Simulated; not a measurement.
# TePtSe monolayer, Janus: from the cell to its phonons

Task: relax TePtSe monolayer, Janus, then find its harmonic phonons.

Method: DFT PBEsol, scalar-relativistic, plane waves, PAW.

### 1. The structure

The cell holds 3 atoms: 1 Pt, 1 Se and 1 Te. Its edges and angles: a = 3.650 Å, b = 3.650 Å, c = 20.000 Å, α = 90.0°, β = 90.0°, γ = 120.0°. Vacuum lies along c.

Structure file:

```cif
data_structure
_symmetry_space_group_name_H-M 'P 1'
_symmetry_Int_Tables_number 1
_cell_length_a 3.6500
_cell_length_b 3.6500
_cell_length_c 20.0000
_cell_angle_alpha 90.000
_cell_angle_beta 90.000
_cell_angle_gamma 120.000
_cell_volume 230.75
loop_
_atom_site_label
_atom_site_type_symbol
_atom_site_fract_x
_atom_site_fract_y
_atom_site_fract_z
_atom_site_occupancy
Pt1 Pt 0.00000 0.00000 0.50000 1
Se2 Se 0.33333 0.66667 0.57500 1
Te3 Te 0.66667 0.33333 0.42000 1
```

### 2. Coarse relaxation

The start is far from rest, so a relaxation with loose tolerances brings it close first.

The program solves this slab on a cell height of its own, 30.0 Å, in place of the one typed.

Input file input.yaml:

```yaml
crystal:
  lattice:
    - [3.65, 0.0, 0.0]
    - [-1.825, 3.16099, 0.0]
    - [0.0, 0.0, 20.0]
  atoms:
    - { symbol: Pt, position: [0.0, 0.0, 0.5] }
    - { symbol: Se, position: [0.333333, 0.666667, 0.575] }
    - { symbol: Te, position: [0.666667, 0.333333, 0.42] }
  periodic: [true, true, false]
kpoints:
  mp_grid: { grid: [6, 6, 1] }
hamiltonian:
  xc: pbesol
scf:
  occupations: { method: gaussian, width: 0.1 }
output:
  forces: true
  stress: true
  eigenvalues: true
relax:
  adjacent_minimum: "off"
  f_tol: 0.05
  max_steps: 80
  cell: { stress_2d_tol: 0.02 }
```

The run is started by

```
$ dft run input.yaml --threads 8 --pin off --max-ram 14336MiB --backend cpu --events-out ev --progress --plain --runs-dir out
```

Numbers of over 12 decimals in the logs are rounded to 6 here.

The program printed:

```text
[...]
F+E_penalty+E_count = -24710.47716073 eV   max|allowed force component| = 9.726e-3 eV/Å   (the final SCF, on the basis selected at the relaxed cell)
  cell:  # Å, volume = 383.9238 Å³
    - [3.844117, 0, 0]
    - [-1.922058, 3.329103, 0]
    - [0, 0, 30.0]
  atoms:
    - { symbol: Pt, position: [0, 0, 0.333607] }
    - { symbol: Se, position: [0.333333, 0.666667, 0.375935] }
    - { symbol: Te, position: [0.666667, 0.333333, 0.287124] }
[key lines of the parts left out:]
SCF converged after 10 iterations
Free energy (F): -24710.477161 eV
Fermi energy:    -4.746822 eV
P = ½ c Tr σ = 0.0051 N/m
```

It took 8.8 s on 8 threads of Arm Neoverse V2, shared host; peak memory 0.86 GiB; 60 s of CPU time.

Relaxation path:

```csv
step,energy less that of the first step (eV),largest force component (eV/Å),volume (Å³)
1,0.0000,1.2745,346.13
2,-0.1681,0.6955,356.31
3,-0.2877,0.1088,374.82
4,-0.2976,0.0486,383.32
5,-0.2977,0.0099,383.92
6*,-0.2993,0.0097,383.92
```

Relaxation steps marked * repeat the geometry before them on a plane-wave basis chosen anew for their cell, so energy and pressure can jump there.

Forces are held to the 6 operations that the run works with; a distortion that breaks them can't arise in this run.

| cell as run | before | after | change |
| --- | --- | --- | --- |
| a (Å) | 3.650 | 3.844 | +5.3 % |
| b (Å) | 3.650 | 3.844 | +5.3 % |

The atoms that moved most (Å, along periodic axes as changes of fractional coordinates times the final cell, across vacuum about the mean position):

```csv
atom,dx,dy,dz,length
Se2,0.000,0.000,-0.222,0.222
Te3,0.000,0.000,0.214,0.214
Pt1,0.000,0.000,0.008,0.008
```

Final coordinates:

```
Pt Se Te
1.0
     3.84412    0.00000    0.00000
    -1.92206    3.32910    0.00000
     0.00000    0.00000   30.00000
Pt Se Te
1 1 1
Direct
  0.00000 0.00000 0.33361
  0.33333 0.66667 0.37594
  0.66667 0.33333 0.28712
```

A gap read on the k-mesh alone can miss the band edges.

Numbers from this step:

* gap on the k-mesh: 1.037 eV
* direct gap on mesh: 1.481 eV
* area per atom: 4.266 Å²

The relaxation ends with a largest force component of 0.0097 eV/Å.

### 3. Relaxation

The cell and atoms are relaxed, since residual forces and stress would shift the frequencies.

Input file input.yaml:

```yaml
crystal:
  lattice:
    - [3.8441166338, 0.0, 0.0]
    - [-1.9220583169, 3.32910266, 0.0]
    - [0.0, 0.0, 30.0]
  atoms:
    - { symbol: Pt, position: [0.0, 0.0, 0.3336071912] }
    - { symbol: Se, position: [0.3333333333, 0.6666666667, 0.3759354204] }
    - { symbol: Te, position: [0.6666666667, 0.3333333333, 0.287124055] }
  periodic: [true, true, false]
kpoints:
  mp_grid: { grid: [9, 9, 1] }
hamiltonian:
  xc: pbesol
scf:
  occupations: { method: gaussian, width: 0.02 }
output:
  forces: true
  stress: true
  eigenvalues: true
  write_density: true
  write_potential: true
  elf: true
  volumetric_format: npy
relax:
  adjacent_minimum: "off"
  f_tol: 0.005
  max_steps: 80
  cell: { stress_2d_tol: 0.02 }
```

The program printed:

```text
[...]
Crystal: 3 atoms, lattice volume = 383.924 Å³
Basis set: ecut = 420 eV, 7493 PW (Γ), exchange–correlation on 54×54×432 points (8 copies of the dense FFT grid, shifted against one another)
Bands: 30, of which v1, the nominal top of the filled ones, is band 25 counted from 1 (24 counted from 0)
Symmetry: 6 space group operations
[...]
k-points: 12 of 81 (time reversal used)
[...]
SCF iter   1: F=—  HF=-24710.486508 eV  |F-HF|=—  |Δ(HF+E_count)|=         —  Δρ=2.00e-3  dr2=2.59e-2  ethr=1.77e-3  ⟨swp⟩=16.2  Hψ=2702  notcnv=0
[...]
SCF iter   9: F=-24710.480783 eV  HF=-24710.480782 eV  |F-HF|=1.38e-8  |Δ(HF+E_count)|=   4.44e-8  Δρ=8.69e-7  dr2=4.07e-9  ethr=1.25e-10  ⟨swp⟩=11.3  Hψ=2830  notcnv=0
SCF 1 converged in 9 iterations: F = -24710.480783 eV  dr2 = 4.07e-9
[...]
relax step   1: F+E_penalty+E_count = -24710.48078251 eV  Δ(F+E_penalty+E_count) = +0.000e0 eV  max|allowed force component| = 1.728e-2 eV/Å  Δτ_max = 0.0000 Å  P = -0.034 N/m  Ω = 383.924 Å³  fix = [c, alpha, beta]  reactions: c -0.000 N/m  (9 SCF iters, dr2 threshold 1.00e-7 eV, accepted)
Crystal: 3 atoms, lattice volume = 383.149 Å³
[...]
SCF iter   7: F=-24710.480781 eV  HF=-24710.480781 eV  |F-HF|=8.91e-10  |Δ(HF+E_count)|=   2.71e-8  Δρ=7.10e-7  dr2=4.09e-9  ethr=3.73e-11  ⟨swp⟩=17.3  Hψ=3285  notcnv=0
SCF 2 converged in 7 iterations: F = -24710.480781 eV  dr2 = 4.09e-9
relax step   2: F+E_penalty+E_count = -24710.48078113 eV  Δ(F+E_penalty+E_count) = +1.375e-6 eV  max|allowed force component| = 3.905e-2 eV/Å  Δτ_max = 0.0070 Å  P = -0.095 N/m  Ω = 383.149 Å³  energy of the carried Pulay correction = +3.178e-5 eV  fix = [c, alpha, beta]  (7 SCF iters, dr2 threshold 1.87e-8 eV, rejected (line search))
Crystal: 3 atoms, lattice volume = 383.358 Å³
[...]
SCF iter  10: F=-24710.480888 eV  HF=-24710.480888 eV  |F-HF|=1.67e-10  |Δ(HF+E_count)|=  3.64e-11  Δρ=9.26e-9  dr2=6.50e-13  ethr=1.00e-12  ⟨swp⟩=10.6  Hψ=2275  notcnv=0
SCF 3 converged in 10 iterations: F = -24710.480888 eV  dr2 = 6.50e-13
relax step   3: F+E_penalty+E_count = -24710.48088802 eV  Δ(F+E_penalty+E_count) = -1.055e-4 eV  max|allowed force component| = 3.406e-3 eV/Å  Δτ_max = 0.0034 Å  P = -0.025 N/m  Ω = 383.358 Å³  energy of the carried Pulay correction = +2.318e-5 eV  fix = [c, alpha, beta]  reactions: c -0.000 N/m  (10 SCF iters, accepted)
[...]
relax step   4: F+E_penalty+E_count = -24710.48089570 eV  Δ(F+E_penalty+E_count) = -7.674e-6 eV  max|allowed force component| = 2.027e-3 eV/Å  Δτ_max = 0.0002 Å  P = -0.009 N/m  Ω = 383.247 Å³  energy of the carried Pulay correction = +2.776e-5 eV  fix = [c, alpha, beta]  reactions: c -0.000 N/m  (6 SCF iters, dr2 threshold 9.89e-10 eV, accepted)
[...]
SCF iter   1: F=—  HF=-24710.480766 eV  |F-HF|=—  |Δ(HF+E_count)|=         —  Δρ=2.22e-6  dr2=1.93e-8  ethr=1.28e-6  ⟨swp⟩=6.8  Hψ=4016  notcnv=0
eigensolver tolerance schedule: the retry pair's looser diagonalisation over-reported the residual by 33337.68 of it (diagonalisation noise at an unbounded share of the residual, at the tolerance the schedule requests for it); recorded, not acted on — ethr = c·dr2/N_el stays at c = 1.0e-1
SCF iter   2: F=—  HF=-24710.480869 eV  |F-HF|=—  |Δ(HF+E_count)|=   1.03e-4  Δρ=3.15e-6  dr2=6.96e-8  ethr=3.85e-11  ⟨swp⟩=6.1  Hψ=1315  notcnv=0
[...]
SCF iter   8: F=-24710.480869 eV  HF=-24710.480869 eV  |F-HF|=9.46e-11  |Δ(HF+E_count)|=  1.46e-11  Δρ=7.14e-9  dr2=1.90e-13  ethr=1.00e-12  ⟨swp⟩=11.8  Hψ=2131  notcnv=0
SCF 5 converged in 8 iterations: F = -24710.480869 eV  dr2 = 1.90e-13
relax step   5: F+E_penalty+E_count = -24710.48086949 eV  Δ(F+E_penalty+E_count) = +2.621e-5 eV  max|allowed force component| = 2.019e-3 eV/Å  Δτ_max = 0.0000 Å  P = -0.008 N/m  Ω = 383.247 Å³  fix = [c, alpha, beta]  reactions: c -0.000 N/m  stress off target by 8.49e-3 N/m on what of the cell is left free  SCF on the basis re-selected at this cell (its energy is not comparable with the rows above)  (8 SCF iters)
basis re-selected at this cell: Δ(F+E_penalty+E_count) = +2.621e-5 eV, ΔP = +0.000 N/m vs the last step (what re-selecting the basis moved, of the pressure what is left beyond the Pulay correction that the steps carried, after the strain that the cell walked since its last selection, with what the two solves' SCF thresholds leave and, on support functions, any second-order correction that the steps lacked; it is no m [...]
WARN: The output density's exchange-correlation potential varies sharply where the density is thin. Do not read a vacuum level from v_tot or v_xc, or from such a field of the output density. On a cell that repeats whose density bears no net charge and no dipole along the vacuum's axis use v_es (v_loc + v_h of the components); under efield.dipole_correction with no amplitude use v_es + v_field, which holds any externa [...]
SCF converged after 8 iterations
Free energy (F): -24710.480869 eV
[...]
Internal energy: -24710.480869 eV  (E = F + TS)
E sigma→0 (E₀):  -24710.480869 eV
Fermi energy:    -4.731191 eV
[...]
--- Forces (eV/Å), atoms counted from 1 ---
  atom   1  Pt     0.00000000     0.00000000     0.00103569
  atom   2  Se     0.00000000     0.00000000    -0.00201851
  atom   3  Te    -0.00000000    -0.00000000     0.00098283
  max |Σ_I F_I| component: 6.53e-9 eV/Å
--- 2D stress c σ (N/m, compression-positive) ---
       -0.008494      -0.000000      -0.000000
       -0.000000      -0.008494      -0.000000
       -0.000000      -0.000000      -0.000000
  P = ½ c Tr σ = -0.0085 N/m
--- Band table (eV; the first three rows and the last of 12) ---
  k-point 0: bands = [... 21 lower, -6.9554, -5.8394, -5.2433, -5.2433, -2.4362, -2.4362, -1.3502 (-1.3503°), -0.3730, ... 1 higher]
  k-point 1: bands = [... 21 lower, -7.2186, -5.7506, -5.4361, -5.3098, -3.3217, -2.6477, -0.9471 (-0.9478°), -0.0473, ... 1 higher]
  k-point 2: bands = [... 21 lower, -7.7123, -6.0684, -5.6657, -5.4488, -4.2166, -2.8799, -0.3553 (-0.3557°), -0.2659, ... 1 higher]
  k-point 11: bands = [... 21 lower, -8.2709, -7.5974, -6.7079, -6.5285, -4.2191, -3.4371, -0.1432, 1.6205, ... 1 higher]
  ° read free of the cell's end (the report's vacuum.weakly_bound_levels)
--- Relaxed structure (4 steps of the walk, 3 accepted, 1 SCFs on fresh bases) ---
[...]
cell:  # Å, volume = 383.2470 Å³
    - [3.840727, 0.0, 0]
    - [-1.920363, 3.326167, 0]
    - [0, 0, 30.0]
  atoms:
    - { symbol: Pt, position: [0, 0, 0.333609] }
    - { symbol: Se, position: [0.333333, 0.666667, 0.376053] }
    - { symbol: Te, position: [0.666667, 0.333333, 0.287005] }
```

Elapsed: 13 s, on 8 threads; peak memory 1 GiB; 95 s of CPU time.

Little changed from the start: no atom moved by 0.005 Å and no cell edge by 0.1 %.

Numbers from this step:

| Item | Value |
| --- | --- |
| gap on the k-mesh | 1.024 eV |
| direct gap on mesh | 1.232 eV |
| area per atom | 4.258 Å² |

Valence density in the ac plane at fractional y = 0.333, with atoms of Te within 0.2 Å of it. It is the smooth field of the valence electrons, not physical close to the nuclei.

Values in units of 1e0 e/Å³, 24 rows by 14 columns, each cell a mean:
```
0.0 0.0 0.0 0.0 0.0 0.0 0.0 0.0 0.0 0.0 0.0 0.0 0.0 0.0
0.0 0.0 0.0 0.0 0.0 0.0 0.0 0.0 0.0 0.0 0.0 0.0 0.0 0.0
0.0 0.0 0.0 0.0 0.0 0.0 0.0 0.0 0.0 0.0 0.0 0.0 0.0 0.0
0.0 0.0 0.0 0.0 0.0 0.0 0.0 0.0 0.0 0.0 0.0 0.0 0.0 0.0
0.0 0.0 0.0 0.0 0.0 0.0 0.0 0.0 0.0 0.0 0.0 0.0 0.0 0.0
0.0 0.0 0.0 0.0 0.0 0.0 0.0 0.0 0.0 0.0 0.0 0.0 0.0 0.0
0.0 0.0 0.0 0.0 0.0 0.0 0.0 0.0 0.0 0.0 0.0 0.0 0.0 0.0
0.0 0.0 0.0 0.0 0.0 0.0 0.0 0.0 0.0 0.0 0.0 0.0 0.0 0.0
0.0 0.0 0.0 0.0 0.0 0.0 0.0 0.0 0.0 0.0 0.0 0.0 0.0 0.0
0.0 0.0 0.0 0.0 0.0 0.0 0.0 0.0 0.0 0.0 0.0 0.0 0.0 0.0
0.0 0.0 0.0 0.0 0.0 0.0 0.0 0.0 0.0 0.0 0.0 0.0 0.0 0.0
0.0 0.0 0.0 0.0 0.0 0.0 0.0 0.0 0.0 0.0 0.0 0.0 0.0 0.0
0.0 0.0 0.0 0.0 0.0 0.0 0.0 0.0 0.0 0.0 0.0 0.0 0.0 0.0
0.0 0.0 0.0 0.0 0.0 0.0 0.0 0.0 0.0 0.0 0.0 0.0 0.0 0.0
0.2 0.2 0.3 0.3 0.2 0.1 0.1 0.0 0.0 0.0 0.0 0.0 0.1 0.1
0.3 0.5 0.5 0.5 0.4 0.3 0.2 0.1 0.1 0.1 0.1 0.1 0.1 0.2
0.3 0.3 0.3 0.3 0.3 0.4 0.5 1.5 3.6 5.3 4.5 2.2 0.7 0.4
0.2 0.1 0.1 0.1 0.1 0.3 0.5 1.8 4.3 6.3 5.3 2.6 0.8 0.3
0.0 0.0 0.0 0.0 0.0 0.0 0.0 0.1 0.1 0.1 0.1 0.1 0.0 0.0
0.0 0.0 0.0 0.0 0.0 0.0 0.0 0.0 0.0 0.0 0.0 0.0 0.0 0.0
0.0 0.0 0.0 0.0 0.0 0.0 0.0 0.0 0.0 0.0 0.0 0.0 0.0 0.0
0.0 0.0 0.0 0.0 0.0 0.0 0.0 0.0 0.0 0.0 0.0 0.0 0.0 0.0
0.0 0.0 0.0 0.0 0.0 0.0 0.0 0.0 0.0 0.0 0.0 0.0 0.0 0.0
0.0 0.0 0.0 0.0 0.0 0.0 0.0 0.0 0.0 0.0 0.0 0.0 0.0 0.0
```
Columns run along a (3.8 Å), rows up along c (30.0 Å). Atoms in or near the plane, at fractional coordinates: Te at (0.67, 0.29).

ELF in the ac plane at fractional y = 0.333, with atoms of Te within 0.2 Å of it. It is the smooth field of the valence electrons, not physical close to the nuclei.

Values, 24 rows by 14 columns, each cell a mean:
```
0.00 0.00 0.00 0.00 0.00 0.00 0.00 0.00 0.00 0.00 0.00 0.00 0.00 0.00
0.00 0.00 0.00 0.00 0.00 0.00 0.00 0.00 0.00 0.00 0.00 0.00 0.00 0.00
0.00 0.00 0.00 0.00 0.00 0.00 0.00 0.00 0.00 0.00 0.00 0.00 0.00 0.00
0.00 0.00 0.00 0.00 0.00 0.00 0.00 0.00 0.00 0.00 0.00 0.00 0.00 0.00
0.00 0.00 0.00 0.00 0.00 0.00 0.00 0.00 0.00 0.00 0.00 0.00 0.00 0.00
0.00 0.00 0.00 0.00 0.00 0.00 0.00 0.00 0.00 0.00 0.00 0.00 0.00 0.00
0.00 0.00 0.00 0.00 0.00 0.00 0.00 0.00 0.00 0.00 0.00 0.00 0.00 0.00
0.00 0.00 0.00 0.00 0.00 0.00 0.00 0.00 0.00 0.00 0.00 0.00 0.00 0.00
0.00 0.00 0.00 0.00 0.00 0.00 0.00 0.00 0.00 0.00 0.00 0.00 0.00 0.00
0.00 0.00 0.00 0.00 0.00 0.00 0.00 0.00 0.00 0.00 0.00 0.00 0.00 0.00
0.00 0.00 0.00 0.00 0.00 0.00 0.00 0.00 0.00 0.00 0.00 0.00 0.00 0.00
0.00 0.00 0.00 0.00 0.00 0.00 0.00 0.00 0.00 0.00 0.00 0.00 0.00 0.00
0.01 0.01 0.01 0.01 0.01 0.01 0.00 0.00 0.00 0.00 0.00 0.00 0.00 0.00
0.16 0.23 0.26 0.25 0.19 0.11 0.05 0.02 0.01 0.00 0.00 0.01 0.03 0.08
0.51 0.61 0.65 0.63 0.55 0.39 0.21 0.07 0.02 0.01 0.01 0.04 0.14 0.30
0.36 0.42 0.44 0.43 0.39 0.31 0.22 0.14 0.12 0.11 0.11 0.13 0.19 0.27
0.40 0.31 0.28 0.29 0.36 0.46 0.47 0.38 0.27 0.23 0.25 0.34 0.45 0.47
0.48 0.23 0.10 0.16 0.38 0.60 0.61 0.50 0.38 0.34 0.35 0.45 0.59 0.62
0.18 0.05 0.02 0.03 0.13 0.35 0.54 0.68 0.73 0.75 0.74 0.70 0.60 0.44
0.01 0.00 0.00 0.00 0.01 0.02 0.05 0.10 0.13 0.15 0.14 0.11 0.07 0.03
0.00 0.00 0.00 0.00 0.00 0.00 0.00 0.00 0.00 0.00 0.00 0.00 0.00 0.00
0.00 0.00 0.00 0.00 0.00 0.00 0.00 0.00 0.00 0.00 0.00 0.00 0.00 0.00
0.00 0.00 0.00 0.00 0.00 0.00 0.00 0.00 0.00 0.00 0.00 0.00 0.00 0.00
0.00 0.00 0.00 0.00 0.00 0.00 0.00 0.00 0.00 0.00 0.00 0.00 0.00 0.00
```
Columns run along a (3.8 Å), rows up along c (30.0 Å). Atoms in or near the plane, at fractional coordinates: Te at (0.67, 0.29).

Electrostatic potential energy in the ac plane at fractional y = 0.333, with atoms of Te within 0.2 Å of it. With pseudopotentials it is smooth inside the atoms' cores, unlike the true potential.

Ten even steps from '0' (-9.2 eV) to '9' (0.4 eV), each cell a mean:
```
99999999999999
99999999999999
99999999999999
99999999999999
99999999999999
99999999999999
99999999999999
99999999999999
99999999999999
99999999999999
99999999999999
99999999999999
99999999999999
99999999999999
65445788999887
31002567777765
23333100333100
46775200344201
88888887777788
99999999999999
99999999999999
99999999999999
99999999999999
99999999999999
```
Columns run along a (3.8 Å; values clipped at the 3rd and 97th percentile), rows up along c (30.0 Å). Atoms in or near the plane, at fractional coordinates: Te at (0.67, 0.29).

### 4. Tight relaxation

Phonons need a cell at rest on their own settings, so the relaxation is repeated with tight tolerances on forces and stress on the k mesh and occupations of the first response run.

input.yaml, the sections that differ from step 3:

```yaml
crystal:
  lattice:
    - [3.840726811, 0.0, 0.0]
    - [-1.9203634055, 3.3261669874, 0.0]
    - [0.0, 0.0, 30.0]
  atoms:
    - { symbol: Pt, position: [0.0, 0.0, 0.3336093965] }
    - { symbol: Se, position: [0.3333333333, 0.6666666667, 0.3760527038] }
    - { symbol: Te, position: [0.6666666667, 0.3333333333, 0.2870045664] }
  periodic: [true, true, false]
scf:
  occupations: { method: fixed }
relax:
  adjacent_minimum: "off"
  f_tol: 0.001
  max_steps: 60
  cell: { stress_2d_tol: 0.002 }
# kpoints, hamiltonian, output: as in step 3
```

The program printed:

```text
[...]
Crystal: 3 atoms, lattice volume = 383.247 Å³
Basis set: ecut = 420 eV, 7493 PW (Γ), exchange–correlation on 54×54×432 points (8 copies of the dense FFT grid, shifted against one another)
Bands: 30, of which v1, the nominal top of the filled ones, is band 25 counted from 1 (24 counted from 0)
Symmetry: 6 space group operations
[...]
k-points: 12 of 81 (time reversal used)
[...]
° read free of the cell's end (the report's vacuum.weakly_bound_levels)
--- Relaxed structure (3 steps of the walk, 2 accepted, 1 SCFs on fresh bases) ---
[...]
cell:  # Å, volume = 383.2201 Å³
    - [3.840592, 0.0, 0]
    - [-1.920296, 3.326050, 0]
    - [0, 0, 30.0]
  atoms:
    - { symbol: Pt, position: [0, 0, 0.333611] }
    - { symbol: Se, position: [0.333333, 0.666667, 0.376050] }
    - { symbol: Te, position: [0.666667, 0.333333, 0.287006] }
[key lines of the parts left out:]
SCF converged after 11 iterations
Free energy (F): -24710.480870 eV
Fermi energy:    -5.243144 eV
P = ½ c Tr σ = -0.0015 N/m
```

The job ended after 11 s (8 threads; peak memory 1 GiB; 83 s of CPU time).

Little changed from the start: no atom moved by 0.005 Å and no cell edge by 0.1 %.

Electrostatic potential energy in the ac plane at fractional y = 0.000, with atoms of Pt within 0.2 Å of it. With pseudopotentials it is smooth inside the atoms' cores, unlike the true potential.

Ten even steps from '0' (-14 eV) to '9' (0 eV), each cell a mean:
```
99999999999999
99999999999999
99999999999999
99999999999999
99999999999999
99999999999999
99999999999999
99999999999999
99999999999999
99999999999999
99999999999999
99999999999999
99999999999999
99999999999999
88888766678888
00014666663100
01124544454211
88876543457888
99999999999999
99999999999999
99999999999999
99999999999999
99999999999999
99999999999999
```
Columns run along a (3.8 Å; values clipped at the 3rd and 97th percentile), rows up along c (30.0 Å). Atoms in or near the plane, at fractional coordinates: Pt at (0.00, 0.33).

ELF in the ac plane at fractional y = 0.000, with atoms of Pt within 0.2 Å of it. It is the smooth field of the valence electrons, not physical close to the nuclei.

Ten even steps from '_' (0.00) to '@' (0.64), each cell a mean:
```
____________________________
____________________________
____________________________
____________________________
____________________________
____________________________
____________________________
____________________________
____________________________
____________________________
____________________________
____________________________
____________________________
________..--====--::..______
::::::--**%%@@@@@@##++--::::
@@%%##++++++++++++++++++##%%
%%##**++******++******++**##
....::==##@@@@@@@@%%**--::..
______..::==++**++--::______
____________________________
____________________________
____________________________
____________________________
____________________________
```
Columns run along a (3.8 Å), rows up along c (30.0 Å). Atoms in or near the plane, at fractional coordinates: Pt at (0.00, 0.33).

Valence density in the ac plane at fractional y = 0.000, with atoms of Pt within 0.2 Å of it. It is the smooth field of the valence electrons, not physical close to the nuclei.

Ten steps, logarithmic in the rise over the least value, from '0' (0.00 × 1e0 e/Å³) to '9' (6.44 × 1e0 e/Å³), each cell a mean:
```
00000000000000
00000000000000
00000000000000
00000000000000
00000000000000
00000000000000
00000000000000
00000000000000
00000000000000
00000000000000
00000000000000
00000000000000
00000000000000
00000000000000
22122233322212
99864333334689
98754333334578
11122333322211
00000000000000
00000000000000
00000000000000
00000000000000
00000000000000
00000000000000
```
Columns run along a (3.8 Å), rows up along c (30.0 Å). Atoms in or near the plane, at fractional coordinates: Pt at (0.00, 0.33).

The largest force component left is 0.19 meV/Å, within the tolerances set.

[end of part 1 of 3]

[Logs are printed without paths, hosts, clocks, repeated set-up lines and the standing remarks that a program may print on its own settings, such as how far it seeks lower states.]

[Hosts, paths, dates, database ids (printed as entryN), source tags and the programs' standing remarks are cut or masked in the printed files.]
